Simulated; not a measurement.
## Nb: optical spectrum from first principles

What colour and refractive index does Nb have at this level of theory? The cell comes from an older database entry, whose edges can differ from later determinations, mostly by under a per cent.

Calculated with an electronic-structure code; DFT, r2SCAN, plane-wave PAW, default files, scalar-relativistic, independent-particle optical response without local fields.

The database entry behind the starting cell differs from later determinations by our own check (about 0.8 % long, hydrogen-cycled sample), so it need not match the best structure at ambient conditions.

### 1. Set-up

It takes space group Im-3m (No. 229, cubic). The conventional cell has a = 3.328 Å, b = 3.328 Å, c = 3.328 Å, α = 90.00°, β = 90.00°, γ = 90.00°. Nearest to Nb lie 8 Nb at 2.88 Å.

Structure file:

```cif
data_structure
_symmetry_space_group_name_H-M 'P 1'
_symmetry_Int_Tables_number 1
_cell_length_a 2.8820
_cell_length_b 2.8820
_cell_length_c 2.8820
_cell_angle_alpha 109.471
_cell_angle_beta 109.471
_cell_angle_gamma 109.471
_cell_volume 18.43
loop_
_atom_site_label
_atom_site_type_symbol
_atom_site_fract_x
_atom_site_fract_y
_atom_site_fract_z
_atom_site_occupancy
Nb1 Nb 0.00000 0.00000 0.00000 1
```

### 2. Ground state and bands

First the ground state: is it a metal or has it a gap?

This step: DFT, r2SCAN, plane-wave PAW, default files, scalar-relativistic, ground state.

input.yaml

```yaml
crystal:
  lattice:
    - [-1.66395, 1.66395, 1.66395]
    - [1.66395, -1.66395, 1.66395]
    - [1.66395, 1.66395, -1.66395]
  atoms:
    - { symbol: Nb, position: [0.0, 0.0, 0.0] }
kpoints:
  mp_grid: { grid: [10, 10, 10] }
  band_path:
    path:
      - [[0.0, 0.0, 0.0], [0.5, -0.5, 0.5], [0.0, 0.0, 0.5], [0.0, 0.0, 0.0], [0.25, 0.25, 0.25], [0.5, -0.5, 0.5]]
      - [[0.25, 0.25, 0.25], [0.0, 0.0, 0.5]]
    npoints: 8
scf:
  occupations: { method: fermi_dirac, width: 0.05 }
  n_extra_bands: 6
hamiltonian:
  xc: r2scan
  pseudopotentials: { kind: paw }
output:
  forces: true
  stress: true
  populations: true
  write_bands: true
```

On the command line:

```
$ dft run input.yaml --threads 4 --pin off --max-ram 8192MiB --backend cpu --events-out ev --progress --plain --runs-dir out
```

Numbers of over 12 decimals in the logs are rounded to 6 here.

Output:

```text
scf.n_extra_bands = 6 over 7 filled bands (N_el = 13.0): the run solves 13 bands
Engine: dft, x86_64-unknown-linux-gnu
Pseudopotentials: kind: paw
Pseudopotential: Nb, paw, valence charge 13, recommended cutoff 500 eV (meta_gga), Nb.paw
Functional definition: r2SCAN
  parameter k0 = 0.174
  parameter k1 = 0.065
  parameter a1 = 4.9479
  exchange = r2scan_x(k0 = k0, k1 = k1, a1 = a1)
  correlation = r2scan_c
Crystal: 1 atoms, lattice volume = 18.428 Å³
Basis set: ecut = 500 eV, 459 PW (Γ), exchange–correlation on 96×96×96 points (64 copies of the dense FFT grid, shifted against one another)
Bands: 13, of which v1, the nominal top of the filled ones, is band 7 counted from 1 (6 counted from 0)
Symmetry: 48 space group operations
Space group: Im-3m (ITA 229), of the structure as read, at distance tolerance 2.6e-5 Å
k-points: 47 of 1000
Non-local potential: Nb, projectors of the file, l = 0: 3, l = 1: 2, l = 2: 2, l = 3: 1
PAW form: soft (Blöchl's): semilocal exchange-correlation on the pseudo side does not see the compensation charge
PAW frozen core: Nb, regenerated for the run's functional (the file was generated under x = pbe(κ = 0.804, μ = 0.219515), c = pbe(β = 0.066725))
PAW one-centre angular grid: Nb, 590 points (default); XC on 160 Gauss nodes
Initial density: superposition of atomic densities (neutral atoms: chi_scale 0, normalization atom), corrected by the library's trained network
Initial wavefunctions: pseudopotential atomic-orbital guess
Functional: x = r2scan, c = r2scan; τ floored in thin density (d = 2e-4 eV/Å³)
SCF iter   1: F=—  HF=-4563.611337 eV  |F-HF|=—  |Δ(HF+E_count)|=         —  Δρ=1.02e-2  dr2=1.56e-2  dr2_τ=9.91e-3  ethr=1.77e-3  ⟨swp⟩=5.9  Hψ=3678  notcnv=0
preconditioner: auto → none  [metal: Δε(μ)=0.025 eV  Ē_g=10.907 eV  σ=0.050 eV  W_gap=0.12  n_scr=0 (ndim 8)  ℏωp=19.3 eV  f_vac=0.000  D(μ)=1.93/eV (n_scr^D=18)]
SCF iter   2: F=—  HF=-4563.608210 eV  |F-HF|=—  |Δ(HF+E_count)|=   3.13e-3  Δρ=3.38e-3  dr2=5.84e-4  dr2_τ=6.09e-4  ethr=1.20e-4  ⟨swp⟩=2.9  Hψ=1438  notcnv=0  defer=63
SCF iter   3: F=—  HF=-4563.608528 eV  |F-HF|=—  |Δ(HF+E_count)|=   3.18e-4  Δρ=1.38e-3  dr2=8.98e-5  dr2_τ=2.04e-5  ethr=4.50e-6  ⟨swp⟩=1.6  Hψ=639  notcnv=0  defer=63
SCF iter   4: F=—  HF=-4563.608613 eV  |F-HF|=—  |Δ(HF+E_count)|=   8.47e-5  Δρ=7.78e-5  dr2=5.66e-7  dr2_τ=5.21e-8  ethr=6.91e-7  ⟨swp⟩=3.0  Hψ=851  notcnv=0  defer=63
iter 5 did not close the SCF: its close was put off for the readings that it lacked (scf_convergence_deferred on its scf_iter line)
SCF iter   5: F=-4563.608613 eV  HF=-4563.608613 eV  |F-HF|=8.54e-9  |Δ(HF+E_count)|=   3.12e-7  Δρ=2.81e-5  dr2=7.55e-8  dr2_τ=4.02e-8  ethr=4.35e-9  ⟨swp⟩=2.0  Hψ=849  notcnv=0  defer=63
SCF iter   6: F=-4563.608613 eV  HF=-4563.608613 eV  |F-HF|=1.32e-9  |Δ(HF+E_count)|=   7.12e-9  Δρ=7.50e-6  dr2=5.57e-9  dr2_τ=5.27e-10  ethr=5.81e-10  ⟨swp⟩=5.3  Hψ=2580  notcnv=0
SCF 1 converged in 6 iterations: F = -4563.608613 eV  dr2 = 5.57e-9
  greatest PAW one-centre occupation: 1.000 electrons in one spin orbital (limit 2), on the Nb atom at site 0 (counted from 0), in its partial waves of l = 0
NSCF: frozen V_eff on 50 k-points
SCF converged after 6 iterations
Free energy (F): -4563.608613 eV
Harris-Foulkes:  -4563.608613 eV  (|F-HF|=1.32e-9)
Internal energy: -4563.593322 eV  (E = F + TS)
E sigma→0 (E₀):  -4563.600968 eV
Entropy (-TS):   -0.015292 eV (-15.292 meV/atom)
Fermi energy:    17.298815 eV
--- Per-component energies (eV) ---
  E_band       = -84.509961
  E_kinetic    = 393.343215
  E_local      = -704.255432  (includes V_loc(G=0)·N_el)
  E_nonlocal   = 119.357958
  E_hartree    = 218.340456
  E_xc         = -169.414452
  E_vxc        = -236.387944  (∫ρ·V_xc dr)
  E_paw        = -3090.170687  (= ΣΔE_a)
  E_vpaw       = -108.147657  (= ΣTr[D̂ρ^β])
  E_aug_tail   = 0.000004  (compensation charges beyond the density's cutoff)
  E_vtau       = 14.897538  (kinetic-family band-sum trace: ∫τ·v_τ [+ j·A + Jᵃ·Aᵃ] dr)
  E_ewald      = -1330.601953
  E_core_change = -0.192431  (= ΣΔE_core)
  E_smearing   = -0.015292  (= −TS)
  E_closure    = -0.000000  (closes the sum)
  Σ components = -4563.608613   (vs F -4563.608613, Δ=0.00e0)
--- Forces (eV/Å), atoms counted from 1 ---
  atom   1  Nb    -0.00000000     0.00000000    -0.00000000
  max |Σ_I F_I| component: 1.85e-32 eV/Å
--- Stress (GPa, compression-positive) ---
       -3.209377      -0.000000      -0.000000
       -0.000000      -3.209377       0.000000
       -0.000000      -0.000000      -3.209377
  P = ⅓ Tr σ = -3.2094 GPa (-32.094 kbar)
--- Band table (eV; the first three rows and the last of 47) ---
  k-point 0: bands = [... 3 lower, -13.4961, 11.0390, 17.7157, 17.7157, 17.7157, 20.7651, 20.7651, 31.9595, ... 2 higher]
  k-point 1: bands = [... 3 lower, -13.4972, 11.4527, 17.4627, 17.6354, 18.1126, 20.4179, 20.7669, 32.2686, ... 2 higher]
  k-point 2: bands = [... 3 lower, -13.5002, 12.5007, 16.8693, 17.2964, 19.2522, 20.1268, 20.8286, 32.4873, ... 2 higher]
  k-point 46: bands = [... 3 lower, -14.4145, 13.5181, 13.5181, 22.9722, 22.9722, 22.9722, 26.5764, 26.5764, ... 2 higher]
--- Löwdin populations: 1 site ---
  site symbol       q [e]
     0     Nb     12.9453
  spilling = 0.004210 (of n_electrons = 13.000000)
```

The job ended after 2.1 s (4 threads of Intel Xeon at 2.50GHz (Skylake/Cascade Lake), shared host; peak memory 0.36 GiB).

In the SCF lines HF is the Harris–Foulkes energy and dr2 the Hartree energy of the density residual, in eV; the loop may stop once dr2 is under the threshold and the program's other checks hold. Hψ counts applications of the Hamiltonian.

Read-outs, printed or worked out from the files:

```
free energy         : -4563.6086 eV
Fermi energy        : 17.30 eV
electrons           : 13
symmetry operations : 48
pressure            : -3.209 GPa
volume              : 18.43 Å³
gap on the path     : 0 eV
```

There are states at the Fermi level within the smearing, so the occupations stay smeared and the carriers get a Drude term. The cell is left with a pressure of -3.2 GPa, as it stands unrelaxed at this level.

Electronic bands along the path, in eV, zero at the Fermi level; # counts the bands kept:

| point | #1 | #2 | #3 | #4 | #5 | #6 |
| --- | --- | --- | --- | --- | --- | --- |
| Γ | -6.26 | 0.42 | 0.42 | 0.42 | 3.47 | 3.47 |
| halfway | -2.70 | -1.03 | 0.98 | 0.98 | 2.59 | 4.92 |
| H | -3.78 | -3.78 | 5.67 | 5.67 | 5.67 | 9.28 |
| halfway | -2.81 | -1.84 | 0.84 | 1.81 | 6.04 | 8.15 |
| N | -3.83 | -1.67 | 2.11 | 3.47 | 4.18 | 6.44 |
| halfway | -4.24 | -0.76 | -0.12 | 2.75 | 2.91 | 3.61 |
| Γ | -6.26 | 0.42 | 0.42 | 0.42 | 3.47 | 3.47 |
| halfway | -3.23 | -1.13 | -1.13 | 3.50 | 3.50 | 4.71 |
| P | -1.20 | -1.20 | -1.20 | 4.31 | 4.31 | 9.91 |
| halfway | -1.65 | -1.65 | -1.29 | 3.89 | 3.89 | 10.83 |
| H | -3.78 | -3.78 | 5.67 | 5.67 | 5.67 | 9.28 |
| jump to P | -1.20 | -1.20 | -1.20 | 4.31 | 4.31 | 9.91 |
| halfway | -2.67 | -1.73 | 0.49 | 3.85 | 4.25 | 8.72 |
| N | -3.83 | -1.67 | 2.11 | 3.47 | 4.18 | 6.44 |

The electronic bands as a text plot (rows in eV, shown from -6.3 to 8.0 only):

```
    7.7 |                                                     *
    7.1 |        **       *                                    *
    6.5 |                  ***              *                   *
    5.9 |           ********  *                           *
    5.3 |       *  *  *        *                         *
    4.7 |    *** ***  *     *              *            *
    4.1 |  **                ****            ******* *** * ******
    3.5 |**     *      *     *********** ****       *         ***
    2.9 | *      **         *   ****    ***
    2.4 |     **        *  * *                          *
    1.8 |  ***  *        **   *   *     *                      **
    1.2 |  ** **            *      *                          *
    0.6 |*****           * *   *    ****
    0.0 |                 *     ****    *             **     *
   -0.6 |                 *      **      **    *  **       **
   -1.2 |     **           *   **          *******  **     *
   -1.8 |                *  ***              **  *   *      *****
   -2.4 |       *       *                   *     *** **     *
   -3.0 |     ** **    ****                *            *     *
   -3.6 |    *     *****   ******                        **    **
   -4.2 |                        *       **
   -4.8 |  **                     *
   -5.4 |                          *    *
   -6.0 |**                         ****
         Γ           H       N        Γ         P        H|P    N
```

### 3. Spectrum

With the density converged, the vertical transitions are summed over the zone.

This step: DFT, r2SCAN, plane-wave PAW, default files, scalar-relativistic, independent-particle optical response without local fields.

input.yaml, the sections that differ from step 2:

```yaml
kpoints:
  mp_grid: { grid: [13, 13, 13] }
scf:
  occupations: { method: fermi_dirac, width: 0.05 }
output:
  optics:
    e_range: [0, 14]
    de: 0.05
    sigma: 0.1
    drude_damping: 0.05
    nscf_kmesh: { grid: [18, 18, 18] }
    bands: { spectra_wanted_up_to: 14 }
# crystal, hamiltonian: as in step 2
```

Output:

```text
[...]
Crystal: 1 atoms, lattice volume = 18.428 Å³
Basis set: ecut = 500 eV, 459 PW (Γ), exchange–correlation on 96×96×96 points (64 copies of the dense FFT grid, shifted against one another)
Bands: 11, of which v1, the nominal top of the filled ones, is band 7 counted from 1 (6 counted from 0)
Symmetry: 48 space group operations
[...]
k-points: 84 of 2197
[...]
SCF iter   1: F=—  HF=-4563.635960 eV  |F-HF|=—  |Δ(HF+E_count)|=         —  Δρ=1.01e-2  dr2=1.47e-2  dr2_τ=9.35e-3  ethr=1.77e-3  ⟨swp⟩=5.5  Hψ=5708  notcnv=0
[...]
SCF iter   8: F=-4563.633372 eV  HF=-4563.633372 eV  |F-HF|=1.82e-12  |Δ(HF+E_count)|=  9.09e-13  Δρ=7.93e-8  dr2=5.53e-13  dr2_τ=7.43e-14  ethr=1.00e-12  ⟨swp⟩=3.4  Hψ=2443  notcnv=0
SCF 1 converged in 8 iterations: F = -4563.633372 eV  dr2 = 5.53e-13
[...]
NSCF: frozen V_eff on 195 k-points
output.optics: what the bands over the 17 summed would add to eps1, eps2 and the energy-loss function is held between a lower and an upper bound (6 Lanczos steps). eps1, eps2 and their loss function (loss_summed_bands) are given on every row as the summed bands alone make them. Along an axis, on a row where the two bounds hold the loss function to about 1 % of the greater of itself and 0.5 % of |1/eps|, its cell (loss_completed) is given, with the completed eps1 and eps2 that it is formed of (a cell that is left empty reads nan in the table and null in the record). The two bounds hold it so along every axis on all 280 rows up to 14.000 eV. [rest of the remark cut]
SCF converged after 8 iterations
Free energy (F): -4563.633372 eV
[...]
Internal energy: -4563.622792 eV  (E = F + TS)
E sigma→0 (E₀):  -4563.628082 eV
Entropy (-TS):   -0.010580 eV (-10.580 meV/atom)
Fermi energy:    17.277912 eV
[...]
--- Band table (eV; the first three rows and the last of 84) ---
  k-point 0: bands = [... 3 lower, -13.4912, 11.0405, 17.7198, 17.7198, 17.7198, 20.7660, 20.7660, 31.9597]
  k-point 1: bands = [... 3 lower, -13.4918, 11.2889, 17.5660, 17.6772, 17.9557, 20.5377, 20.7656, 32.1553]
  k-point 2: bands = [... 3 lower, -13.4937, 11.9704, 17.1695, 17.4830, 18.6457, 20.1890, 20.7871, 32.5062]
  k-point 83: bands = [... 3 lower, -14.3959, 13.5862, 13.6226, 22.5152, 22.5152, 22.8624, 26.2535, 27.1771]
```

Run time: 19 s. Hardware: 4 threads; peak memory 0.83 GiB; 66 s of CPU time.

Numbers from this step:

| Item | Value |
| --- | --- |
| main peak of the optical conductivity above 1 eV, first axis | 4.640 eV |
| centre of weight of the strongest loss peak in the window | 10.34 eV |
| Drude plasma energy, first axis | 9.013 eV |
| bands summed | 17 |
| spectra valid up to | 24.22 eV |
| program's estimate of the k-sum error in Im epsilon | 0.36 % |
| electrons in the f-sum | 10.97 |

The Im ε, any direction has structure finer than the step of the table below, so its rows give means over 0.5 eV, whole bins alone (the curve runs from 0.3 to 14 eV). Peaks (eV: height): 2.60: 23.0, 4.65: 30.8.

The Im ε, any direction by photon energy; means over each step:

photon energy (eV), Im ε, any direction and a bar:
```
      1.0         13 ###############
      1.5         14 #################
      2.0         18 #####################
      2.5         22 ##########################
      3.0         18 ######################
      3.5         15 ##################
      4.0         15 ##################
      4.5         25 ##############################
      5.0         18 #####################
      5.5          9 ##########
      6.0          6 #######
      6.5          4 ####
      7.0          3 ###
      7.5          3 ##
      8.0          4 ####
      8.5          2 #
      9.0          1 
      9.5          1 
     10.0          1 
     10.5          1 
     11.0          2 ##
     11.5          2 ##
     12.0          2 ##
     12.5          2 ##
     13.0          2 ##
     13.5          2 ##
```

Table of Re ε, any direction by photon energy:

```
photon energy (eV)  Re ε, any direction
               0.5                 -300
               1.0                -56.0
               1.5                -14.1
               2.0               -0.480
               2.5                 1.32
               3.0                -3.05
               3.5               -0.724
               4.0                 1.68
               4.5                 4.55
               5.0                -14.9
               5.5                -11.1
               6.0                -9.29
               6.5                -6.80
               7.0                -5.36
               7.5                -2.61
               8.0                -4.79
               8.5                -3.59
               9.0                -2.53
               9.5                -1.61
              10.0               -0.784
              10.5                0.287
              11.0               -0.118
              11.5               0.0114
              12.0                0.173
              12.5               -0.162
              13.0              -0.0362
              13.5                0.375
              14.0                0.314
```

(Part 1 of 2 ends here.)

[Logs are printed without paths, hosts, clocks, repeated set-up lines and the standing remarks that a program may print on its own settings, such as how far it seeks lower states.]

[Hosts, paths, dates, database ids (printed as entryN), source tags and the programs' standing remarks are cut or masked in the printed files.]
